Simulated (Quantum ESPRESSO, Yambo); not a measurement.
# Excitons of InS (GaSe-type monolayer): kernels and approximations, part 4 of 5

Aim: follow the lowest exciton of InS (GaSe-type monolayer) as the mesh is refined.

Quantum ESPRESSO 7.5 and Yambo 5.3.0; PBE and many-body steps on it, plane waves. Known limits of the many-body steps: not at the basis limit; no spin-orbit coupling; bindings not settled in the k mesh.

So far. Step 16 (Triplet (no exchange term)): The lowest triplet lies at 2.444 eV; without spin-orbit coupling triplets are dark, so no spectrum is read. Step 17 (Empty states on the mesh, 15×15×1 mesh, 57 bands): On this mesh the gap is 1.643 eV.

## 19. k mesh (15×15×1)

This step: Bethe-Salpeter equation on PBE with a scissors shift, plane waves, norm-conserving pseudopotentials.

bse8.in

```
optics
bss
bse
em1s
dipoles
rim_cut
rim_w
RandQpts= 3000000
RandGvec= 100 RL
CUTGeo= "slab z"
RandGvecW= 9 RL
Chimod= "HARTREE"
BSKmod= "SEX"
BSEmod= "resonant"
BSSmod= "d"
BSENGexx= 20 Ry
BSENGBlk= 4 Ry
% BSEQptR
 1 | 1 |
%
% BSEBands
 23 | 29 |
%
% BEnRange
 0 | 6 | eV
%
% BDmRange
 0.05 | 0.05 | eV
%
BEnSteps= 121
% BLongDir
 1 | 0 | 0 |
%
% BndsRnXs
 9 | 57 |
%
NGsBlkXs= 4 Ry
% LongDrXs
 1 | 1 | 0 |
%
% KfnQP_E
 1.628 | 1.0 | 1.0 |
%
WRbsWF
FFTGvecs= 36 Ry
```

Command:

```bash
> OMP_NUM_THREADS=2 mpirun -n 4 yambo -F bse8.in -J bse8 -C bse8 > bse8.log
```

Log:

```text
 Yambo, version 5.3.0

 [02] CORE Variables Setup
 =========================

  [... cell, symmetries and grids as in the set-up ...]

  [02.05] Energies & Occupations
  ==============================

  [X] === General ===
  [X] Electronic Temperature                        :  0.000000  0.000000 [eV K]
  [X] Bosonic    Temperature                        :  0.000000  0.000000 [eV K]
  [X] Finite Temperature mode                       : no
  [X] El. density                                   :  0.21304E+24 [cm-3]
[...]
< -Wc [G = 5,G`=0] >-0.999044E-5  0.00000 * < -Wc [G = 6,G`=0] > 0.390992E-4  0.00000
     < -Wc [G = 7,G`=0] > 0.390992E-4  0.00000 * < -Wc [G = 8,G`=0] >-0.161209E-5  0.00000
     < -Wc [G = 9,G`=0] >-0.161209E-5  0.00000

    [09.01.05.04] Screened interaction header I/O
    =============================================

    [09.01.05.05] Main kernel loop
    ==============================

    [09.01.05.06] Wave-Function Phases
    ==================================

    [BSE] WF phases found       :  91.88713 [o/o]

   [09.01.06] BSE solver(s) @q1
   ============================

   [09.01.07] Diago Solver @q1
   ===========================

 [12] Game Over & Game summary
```

Numbers from this step:

```yaml
transitions_in_the_window: 2250
direct_gap_of_the_transition_levels: 3.356 eV
lowest_state: 2.688 eV
first_strong_exciton_over_a_fiftieth_of_the_strongest_listed: 3.364 eV
binding_of_the_lowest_state_below_the_direct_gap: 0.6681 eV
```

The lowest state lies at 2.688 eV, 0.668 eV under the direct gap.

Sheet polarisability (bohr); field along x; broadening 0.05 eV; transition window only. Limits: finite bands, cutoff and mesh; no spin-orbit coupling; exciton not shown settled in the k mesh. The Im polarisability of the sheet by photon energy; read off at these points:

| photon energy (eV) | BSE | no electron-hole interaction |
| --- | --- | --- |
| 0.00 | 0.0268 | 0.0153 |
| 0.15 | 0.0289 | 0.0161 |
| 0.30 | 0.0312 | 0.0171 |
| 0.50 | 0.0348 | 0.0184 |
| 0.65 | 0.0379 | 0.0196 |
| 0.80 | 0.0415 | 0.0209 |
| 0.95 | 0.0456 | 0.0223 |
| 1.15 | 0.0521 | 0.0244 |
| 1.30 | 0.0581 | 0.0262 |
| 1.45 | 0.0652 | 0.0282 |
| 1.60 | 0.0737 | 0.0305 |
| 1.80 | 0.0883 | 0.0340 |
| 1.95 | 0.102 | 0.0370 |
| 2.10 | 0.121 | 0.0405 |
| 2.25 | 0.145 | 0.0446 |
| 2.45 | 0.193 | 0.0512 |
| 2.60 | 0.249 | 0.0572 |
| 2.75 | 0.340 | 0.0646 |
| 2.90 | 0.508 | 0.0736 |
| 3.10 | 1.16 | 0.0895 |
| 3.25 | 4.05 | 0.106 |
| 3.35 | 20.3 | 0.120 |
| 3.40 | 15.7 | 0.129 |
| 3.55 | 12.1 | 0.163 |
| 3.60 | 25.0 | 0.179 |
| 3.75 | 8.95 | 0.256 |
| 3.90 | 5.05 | 0.493 |
| 4.05 | 10.0 | 2.70 |
| 4.10 | 15.7 | 1.76 |
| 4.20 | 7.56 | 1.51 |
| 4.40 | 6.59 | 2.64 |
| 4.55 | 14.3 | 3.57 |
| 4.60 | 20.0 | 4.22 |
| 4.70 | 12.8 | 8.27 |
| 4.85 | 43.0 | 8.23 |
| 5.05 | 5.59 | 6.61 |
| 5.20 | 7.04 | 13.8 |
| 5.35 | 7.04 | 7.50 |
| 5.50 | 6.44 | 4.16 |
| 5.70 | 3.56 | 6.39 |
| 5.85 | 2.50 | 20.8 |
| 6.00 | 2.28 | 19.2 |

## 20. Triplet (no exchange term)

bse9.in, as its differences from bse8.in of step 19:

```diff
@@ -15,3 +15,3 @@
 BSSmod= "d"
-BSENGexx= 20 Ry
+BSENGexx= 1 RL
 BSENGBlk= 4 Ry
```

Command:

```bash
> OMP_NUM_THREADS=2 mpirun -n 4 yambo -F bse9.in -J bse9,bse8_W -C bse9 > bse9.log
```

Log:

```text
 Yambo, version 5.3.0

 [02] CORE Variables Setup
 =========================

  [... cell, symmetries and grids as in the set-up ...]

  [02.05] Energies & Occupations
  ==============================

  [X] === General ===
  [X] Electronic Temperature                        :  0.000000  0.000000 [eV K]
  [X] Bosonic    Temperature                        :  0.000000  0.000000 [eV K]
  [X] Finite Temperature mode                       : no
  [X] El. density                                   :  0.21304E+24 [cm-3]
[...]
[07] Dipoles
 ============

  [07.01] Setup: observables and procedures
  =========================================

  [WARNING] [r,Vnl^pseudo] included in position and velocity dipoles.

  [WARNING] In case H contains other non local terms, these are neglected

 [08] Static Dielectric Matrix
 =============================

    [09.01.05.03] Main kernel loop
    ==============================

    [09.01.05.04] Wave-Function Phases
    ==================================

    [BSE] WF phases found       :  91.88713 [o/o]

   [09.01.06] BSE solver(s) @q1
   ============================

   [09.01.07] Diago Solver @q1
   ===========================

 [12] Game Over & Game summary
```

The lowest triplet lies at 2.450 eV; without spin-orbit coupling triplets are dark, so no spectrum is read.

## 21. Empty states on the mesh, 18×18×1 mesh, 57 bands

This step: Quantum ESPRESSO 7.5; DFT, PBE, plane waves, norm-conserving pseudopotentials.

pw.in

```
&control
  calculation = 'nscf'
  prefix = 'x'
  outdir = 'o'
  pseudo_dir = 'pseudo'
/
&system
  ibrav = 0
  nat = 4
  ntyp = 2
  ecutwfc = 80.0
  nbnd = 57
  force_symmorphic = .true.
/
&electrons
  conv_thr = 1e-9
  electron_maxstep = 80
  diago_full_acc = .true.
  diago_thr_init = 5e-6
/
ATOMIC_SPECIES
  In 114.82 In.upf
  S 32.06 S.upf
CELL_PARAMETERS angstrom
  3.9248451549 0.0000000003 0.0000000000
  -1.9624225777 3.3990156099 0.0000000000
  0.0000000000 0.0000000000 19.0000000000
ATOMIC_POSITIONS crystal
  In 0.3333333333 0.6666666667 0.5743612420
  In 0.3333333333 0.6666666667 0.4256387580
  S 0.6666666667 0.3333333333 0.6362029733
  S 0.6666666667 0.3333333333 0.3637970267
K_POINTS automatic
  18 18 1 0 0 0
```

Command:

```bash
> OMP_NUM_THREADS=1 mpirun -n 8 pw.x -nk 4 -in pw.in > pw.out
```

Log:

```text
[banner, memory and clock lines left out]
Program PWSCF v.7.5 starts

     Atomic positions and unit cell read from directory:
     o/x.save/

     Message from routine setup:
     using ibrav=0 with symmetry is DISCOURAGED, use correct ibrav instead

     bravais-lattice index     =            0
     lattice parameter (alat)  =       7.4169  a.u.
     unit-cell volume          =    1710.5111 (a.u.)^3
     number of atoms/cell      =            4
     number of atomic types    =            2
     number of electrons       =        54.00
[...]
-115.3765-115.3752 -73.8621 -73.8621 -73.8606 -73.8606 -73.8391 -73.8190
[...]
15.6638

          k =-0.0000 0.1283 0.0000 ( 20741 PWs)   bands (ev):

  -115.3765-115.3752 -73.8621 -73.8621 -73.8606 -73.8606 -73.8391 -73.8190
[...]
9.0975   9.8340   9.9822  10.2246  10.8952  11.4625  11.4766  11.7231
    11.9201  12.4693  13.4656  13.6068  13.7805  14.4541  14.4599  15.0751
    15.3451

          k =-0.0000 0.1925 0.0000 ( 20734 PWs)   bands (ev):

     [... further k-points ...]

     highest occupied, lowest unoccupied level (ev):    -0.7642    0.8802

     XML data file, pseudopotentials, collected wavefunctions
```

Wall time 54 s (8 MPI ranks); peak memory 0.98 GiB; 6.9 min of CPU time.

This step gave:

```yaml
gap: 1.644 eV
k_of_the_valence_top: 0.1111, 0.1111, 0
k_of_the_conduction_bottom: 0, 0, 0
least_direct_gap: 1.728 eV
k_points_computed: 37
lowest_point_of_the_top_converged_band_above_the_valence_top: 14.97 eV
```

On this mesh the gap is 1.644 eV.

## 22. Conversion and set-up

This step: Yambo 5.3.0; conversion and set-up on PBE, plane waves, norm-conserving pseudopotentials.

Command:

```bash
> (cd o/x.save; p2y > p2y.log; mv SAVE ../..); yambo > setup.log
```

Log:

```text
 Yambo, version 5.3.0

 [02] CORE Variables Setup
 =========================

  [02.01] Unit cells
  ==================

  Cell kind             :  HCP
  Atoms in the cell     :  In  S
  number of In atoms    :  2
  number of S  atoms    :  2

  List of atomic masses
  Mass of In    :  114.8200
  Mass of S     :  32.06000

  List of atomic coordinates    : [cc]
  In1       : -0.68580E-09   4.2821       20.622      order 1
  In2       : -0.68580E-09   4.2821       15.282      order 2
  S1       :   3.70844   2.14107  22.84274  order 3
[...]
Q [ 1]         [rlu]:  0.000000  0.000000  0.000000
 Q [ 2]         [rlu]:  0.47791E-18  0.55556E-01   0.0000
 Q [ 3]         [rlu]:  0.95582E-18  0.11111       0.0000
[...]
Q [ 8]         [rlu]:  0.33454E-17  0.38889       0.0000
 Q [ 9]         [rlu]:  0.38233E-17  0.44444       0.0000
 Q [10]         [rlu]: -0.43012E-17 -0.50000       0.0000
     [... 25 further rows ...]
 Q [36]         [rlu]:  0.277778  0.333333  0.000000
 Q [37]         [rlu]:  0.333333  0.333333  0.000000

  [03.01] X indexes
  =================

   [03.01.01] Sigma indexes
   ========================

 [06] Game Over & Game summary
```

## 23. k mesh (18×18×1)

This step: Bethe-Salpeter equation on PBE with a scissors shift, plane waves, norm-conserving pseudopotentials.

bse10.in, as its differences from bse9.in of step 20:

```diff
@@ -15,3 +15,3 @@
 BSSmod= "d"
-BSENGexx= 1 RL
+BSENGexx= 20 Ry
 BSENGBlk= 4 Ry
@@ -21,3 +21,3 @@
 % BSEBands
- 23 | 29 |
+ 25 | 29 |
 %
```

Command:

```bash
> OMP_NUM_THREADS=2 mpirun -n 4 yambo -F bse10.in -J bse10 -C bse10 > bse10.log
```

Log:

```text
 Yambo, version 5.3.0

 [02] CORE Variables Setup
 =========================

  [... cell, symmetries and grids as in the set-up ...]

  [02.05] Energies & Occupations
  ==============================

  [X] === General ===
  [X] Electronic Temperature                        :  0.000000  0.000000 [eV K]
  [X] Bosonic    Temperature                        :  0.000000  0.000000 [eV K]
  [X] Finite Temperature mode                       : no
  [X] El. density                                   :  0.21304E+24 [cm-3]
[...]
< -Wc [G = 5,G`=0] >-0.626198E-5  0.00000 * < -Wc [G = 6,G`=0] > 0.272852E-4  0.00000
     < -Wc [G = 7,G`=0] > 0.272852E-4  0.00000 * < -Wc [G = 8,G`=0] >-0.890329E-6  0.00000
     < -Wc [G = 9,G`=0] >-0.890329E-6  0.00000

    [09.01.05.04] Screened interaction header I/O
    =============================================

    [09.01.05.05] Main kernel loop
    ==============================

    [09.01.05.06] Wave-Function Phases
    ==================================

    [BSE] WF phases found       :  93.15315 [o/o]

   [09.01.06] BSE solver(s) @q1
   ============================

   [09.01.07] Diago Solver @q1
   ===========================

 [12] Game Over & Game summary
```

Numbers from this step:

| Property | Result |
| --- | --- |
| transitions in the window | 1944 |
| direct gap of the transition levels | 3.356 eV |
| lowest state | 2.700 eV |
| first strong exciton (over a fiftieth of the strongest listed) | 2.878 eV |
| binding of the lowest state below the direct gap | 0.6559 eV |

The lowest state lies at 2.700 eV, 0.656 eV under the direct gap.

The window of bands is narrower than in the first exciton run, so this row is not like for like with it.

## 24. Triplet (no exchange term)

bse11.in, as its differences from bse10.in of step 23:

```diff
@@ -15,3 +15,3 @@
 BSSmod= "d"
-BSENGexx= 20 Ry
+BSENGexx= 1 RL
 BSENGBlk= 4 Ry
```

Command:

```bash
> OMP_NUM_THREADS=2 mpirun -n 4 yambo -F bse11.in -J bse11,bse10_W -C bse11 > bse11.log
```

Log:

```text
 Yambo, version 5.3.0

 [02] CORE Variables Setup
 =========================

  [... cell, symmetries and grids as in the set-up ...]

  [02.05] Energies & Occupations
  ==============================

  [X] === General ===
  [X] Electronic Temperature                        :  0.000000  0.000000 [eV K]
  [X] Bosonic    Temperature                        :  0.000000  0.000000 [eV K]
  [X] Finite Temperature mode                       : no
  [X] El. density                                   :  0.21304E+24 [cm-3]
[...]
[07] Dipoles
 ============

  [07.01] Setup: observables and procedures
  =========================================

  [WARNING] [r,Vnl^pseudo] included in position and velocity dipoles.

  [WARNING] In case H contains other non local terms, these are neglected

 [08] Static Dielectric Matrix
 =============================

    [09.01.05.03] Main kernel loop
    ==============================

    [09.01.05.04] Wave-Function Phases
    ==================================

    [BSE] WF phases found       :  93.15315 [o/o]

   [09.01.06] BSE solver(s) @q1
   ============================

   [09.01.07] Diago Solver @q1
   ===========================

 [12] Game Over & Game summary
```

The lowest triplet lies at 2.454 eV; without spin-orbit coupling triplets are dark, so no spectrum is read.

## 25. Empty states on the mesh, 21×21×1 mesh, 57 bands

This step: Quantum ESPRESSO 7.5; DFT, PBE, plane waves, norm-conserving pseudopotentials.

Edit pw.in of step 21 so:

```diff
@@ -33,2 +33,2 @@
 K_POINTS automatic
-  18 18 1 0 0 0
+  21 21 1 0 0 0
```

Command:

```bash
> OMP_NUM_THREADS=1 mpirun -n 8 pw.x -nk 4 -in pw.in > pw.out
```

Log:

```text
[banner, memory and clock lines left out]
Program PWSCF v.7.5 starts

     Atomic positions and unit cell read from directory:
     o/x.save/

     Message from routine setup:
     using ibrav=0 with symmetry is DISCOURAGED, use correct ibrav instead

     bravais-lattice index     =            0
     lattice parameter (alat)  =       7.4169  a.u.
     unit-cell volume          =    1710.5111 (a.u.)^3
     number of atoms/cell      =            4
     number of atomic types    =            2
     number of electrons       =        54.00
[...]
-115.3765-115.3752 -73.8621 -73.8621 -73.8606 -73.8606 -73.8391 -73.8190
[...]
15.6611

          k =-0.0000 0.1100 0.0000 ( 20729 PWs)   bands (ev):

  -115.3765-115.3752 -73.8621 -73.8621 -73.8606 -73.8606 -73.8391 -73.8190
[...]
9.1106   9.8059  10.0603  10.2773  10.7894  11.2513  11.5530  11.5923
    11.8524  12.3404  13.5322  13.6427  13.6652  14.3318  14.3409  15.3333
    15.4772

          k =-0.0000 0.1650 0.0000 ( 20759 PWs)   bands (ev):

     [... further k-points ...]

     highest occupied, lowest unoccupied level (ev):    -0.7621    0.8802

     XML data file, pseudopotentials, collected wavefunctions
```

Wall time 81 s (8 MPI ranks); peak memory 0.98 GiB; 8.8 min of CPU time.

This step gave:

```yaml
gap: 1.642 eV
k_of_the_valence_top: 0.0952, 0.0952, 0
k_of_the_conduction_bottom: 0, 0, 0
least_direct_gap: 1.728 eV
k_points_computed: 48
lowest_point_of_the_top_converged_band_above_the_valence_top: 14.89 eV
```

On this mesh the gap is 1.642 eV.

## 26. Conversion and set-up

This step: Yambo 5.3.0; conversion and set-up on PBE, plane waves, norm-conserving pseudopotentials.

Command:

```bash
> (cd o/x.save; p2y > p2y.log; mv SAVE ../..); yambo > setup.log
```

Log:

```text
 Yambo, version 5.3.0

 [02] CORE Variables Setup
 =========================

  [02.01] Unit cells
  ==================

  Cell kind             :  HCP
  Atoms in the cell     :  In  S
  number of In atoms    :  2
  number of S  atoms    :  2

  List of atomic masses
  Mass of In    :  114.8200
  Mass of S     :  32.06000

  List of atomic coordinates    : [cc]
  In1       : -0.68580E-09   4.2821       20.622      order 1
  In2       : -0.68580E-09   4.2821       15.282      order 2
  S1       :   3.70844   2.14107  22.84274  order 3
[...]
Q [ 1]         [rlu]:  0.000000  0.000000  0.000000
 Q [ 2]         [rlu]:  0.40964E-18  0.47619E-01   0.0000
 Q [ 3]         [rlu]:  0.81927E-18  0.95238E-01   0.0000
[...]
Q [ 8]         [rlu]:  0.28675E-17  0.33333       0.0000
 Q [ 9]         [rlu]:  0.32771E-17  0.38095       0.0000
 Q [10]         [rlu]:  0.36867E-17  0.42857       0.0000
     [... 36 further rows ...]
 Q [47]         [rlu]:  0.285714  0.333333  0.000000
 Q [48]         [rlu]:  0.333333  0.333333  0.000000

  [03.01] X indexes
  =================

   [03.01.01] Sigma indexes
   ========================

 [06] Game Over & Game summary
```

## 27. k mesh (21×21×1)

This step: Bethe-Salpeter equation on PBE with a scissors shift, plane waves, norm-conserving pseudopotentials.

bse12.in, as its differences from bse11.in of step 24:

```diff
@@ -15,3 +15,3 @@
 BSSmod= "d"
-BSENGexx= 1 RL
+BSENGexx= 20 Ry
 BSENGBlk= 4 Ry
```

Command:

```bash
> OMP_NUM_THREADS=2 mpirun -n 4 yambo -F bse12.in -J bse12 -C bse12 > bse12.log
```

Log:

```text
 Yambo, version 5.3.0

 [02] CORE Variables Setup
 =========================

  [... cell, symmetries and grids as in the set-up ...]

  [02.05] Energies & Occupations
  ==============================

  [X] === General ===
  [X] Electronic Temperature                        :  0.000000  0.000000 [eV K]
  [X] Bosonic    Temperature                        :  0.000000  0.000000 [eV K]
  [X] Finite Temperature mode                       : no
  [X] El. density                                   :  0.21304E+24 [cm-3]
[...]
< -Wc [G = 5,G`=0] >-0.412615E-5  0.00000 * < -Wc [G = 6,G`=0] > 0.198966E-4  0.00000
     < -Wc [G = 7,G`=0] > 0.198966E-4  0.00000 * < -Wc [G = 8,G`=0] >-0.532871E-6  0.00000
     < -Wc [G = 9,G`=0] >-0.532871E-6  0.00000

    [09.01.05.04] Screened interaction header I/O
    =============================================

    [09.01.05.05] Main kernel loop
    ==============================

    [09.01.05.06] Wave-Function Phases
    ==================================

    [BSE] WF phases found       :  94.72222 [o/o]

   [09.01.06] BSE solver(s) @q1
   ============================

   [09.01.07] Diago Solver @q1
   ===========================

 [12] Game Over & Game summary
```

This step gave:

* transitions in the window: 2646
* direct gap of the transition levels: 3.356 eV
* lowest state: 2.701 eV
* first strong exciton (over a fiftieth of the strongest listed): 2.878 eV
* binding of the lowest state below the direct gap: 0.6553 eV

The lowest state lies at 2.701 eV, 0.655 eV under the direct gap.

The window of bands is narrower than in the first exciton run, so this row is not like for like with it.

[end of part 4 of 5]

[Paths, hosts, dates, memory and timing lines, banners, echoed tables and standing remarks are left out of the program output.]

[Logs are printed without paths, hosts, clocks, repeated set-up lines and the standing remarks that a program may print on its own settings, such as how far it seeks lower states.]

[Runs of the session that timed out or met a known fault of the program may be left out.]

[Hosts, paths, dates, database ids (printed as entryN), source tags and the programs' standing remarks are cut or masked in the printed files.]
